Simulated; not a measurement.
Entries from a set of simulations; values are calculated unless marked as measured.

```xyz
8
Lattice="3.056 3.056 0.000 -3.045 3.045 0.000 0.000 0.000 12.227" Properties=species:S:1:pos:R:3 pbc="T T T" subject="(GaSb)3(InAs)1 [001] superlattice, started as zinc blende: phonons and vibrational spectra" method="DFT PBEsol, scalar-relativistic, plane waves, PAW" program="unnamed code" settings_of_one_run="cutoff 420 eV, 8×8×4 k-mesh, Methfessel-Paxton occupations, smearing width 0.2 eV" cost="5 runs, 18 min in all on 4 threads of Arm Neoverse V2, shared host (the runs of this entry)" notes="The structure was built from a prototype and need not be the compound’s stable phase. With no gap, or one that is small against the smearing, the frequencies hang on the k mesh and the smearing, most of all near Kohn anomalies. A semilocal functional can close a gap that the real compound would have, so the metallic treatment may be an artefact of the level. Spin-orbit coupling is left out, which can matter for the heavy elements here. The starting cell was built on a prototype and not taken from a measurement, so the phase need not exist. These are harmonic frequencies at zero temperature: anharmonic shifts, linewidths and thermal expansion are left out." space_group_after_relaxation_within_0p01_a="Pmm2" volume_per_atom="28.4 Å³" gap_on_the_k_mesh="0.0137 eV" highest_optical_mode_at_the_zone_centre_no_lo_to_term="228 cm⁻¹" lowest_optical_zone_centre_mode="40.3 cm⁻¹" imaginary_modes_at_gamma_the_only_wavevector_solved="none"
As    1.534    4.579   10.860
Ga    0.000    0.000   -0.048
Ga    0.006    3.051    3.004
Ga    0.000    0.000    6.065
In    0.006    3.051    9.333
Sb   -1.517    4.573    1.474
Sb    1.534    4.579    4.529
Sb   -1.517    4.573    7.576
```

[Logs are printed without paths, hosts, clocks, repeated set-up lines and the standing remarks that a program may print on its own settings, such as how far it seeks lower states.]

[Hosts, paths, dates, database ids (printed as entryN), source tags and the programs' standing remarks are cut or masked in the printed files.]
